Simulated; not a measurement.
Some values are withheld and marked by numbers in brackets.

### Surface bands of Ge(111)-(1x1)-Bi, top site, H below

The cell holds 12 atoms: 1 H, 10 Ge and 1 Bi. Cell: a = 4.002 Å, b = 4.002 Å, c = 36.068 Å, α = 90.0°, β = 90.0°, γ = 120.0°. Vacuum lies along c.

```xyz
12
Lattice="4.0022 0.0000 0.0000 -2.0011 3.4660 0.0000 0.0000 0.0000 36.0682" Properties=species:S:1:pos:R:3
H     0.0000    0.0000    8.9429
Ge    0.0000    0.0000   10.5000
Ge    2.0011    1.1553   11.3170
Ge    2.0011    1.1553   13.7678
Ge    0.0000    2.3107   14.5848
Ge    0.0000    2.3107   17.0725
Ge    0.0000    0.0000   17.9341
Ge    0.0000    0.0000   20.4205
Ge    2.0011    1.1553   21.2840
Ge    2.0011    1.1553   23.7765
Ge    0.0000    2.3107   24.6597
Bi    0.0000    2.3107   27.3833
```

```
method                                                             : plane-wave DFT, PBE, built-in PAW (and 2 further levels or steps)
program                                                            : unnamed code
settings of one run                                                : cutoff 420 eV, 12×12×1 k-mesh, smearing width 0.05 eV, surface Ge(111)-(1x1)-Bi, top site, H below, PAW set soft 2
cost                                                               : 5 runs, 46 min in all on 4 threads of Arm Neoverse V1, shared host (the runs of this entry)
notes                                                              : The program’s warnings: xc potential rough in thin density. The in-plane lattice is held at a typed value, so part of the relaxation answers the strain against the functional’s own lattice constant. Image-potential states are missing at this level, since the potential falls off too fast in the vacuum.
work function, upper face                                          : 4.05 eV
work function, lower face                                          : 4.27 eV
largest split over 2k that stays linear in k                       : 1.08 eV Å
level with weight on the outer layers nearest the Fermi level at K : -1.30 eV
level with weight on the outer layers nearest the Fermi level at M : [1]
```

Fill in the bracketed values.

[1] level with weight on the outer layers nearest the Fermi level at M (Ge(111)-(1x1)-Bi, top site, H below): 1.17 eV. 5 levels at the symmetry points, from 3 eV under the Fermi level to 2.0 eV over it, pass the bound for weight on the outer layers; the nearest lies at +1.17 eV at M.

[Logs are printed without paths, hosts, clocks, repeated set-up lines and the standing remarks that a program may print on its own settings, such as how far it seeks lower states.]

[Hosts, paths, dates, database ids (printed as entryN), source tags and the programs' standing remarks are cut or masked in the printed files.]

[Maps of the electrostatic potential energy from the program leave out the sawtooth potential of an applied field or a dipole correction, so their vacuum need not be flat; planar profiles and work functions include it.]
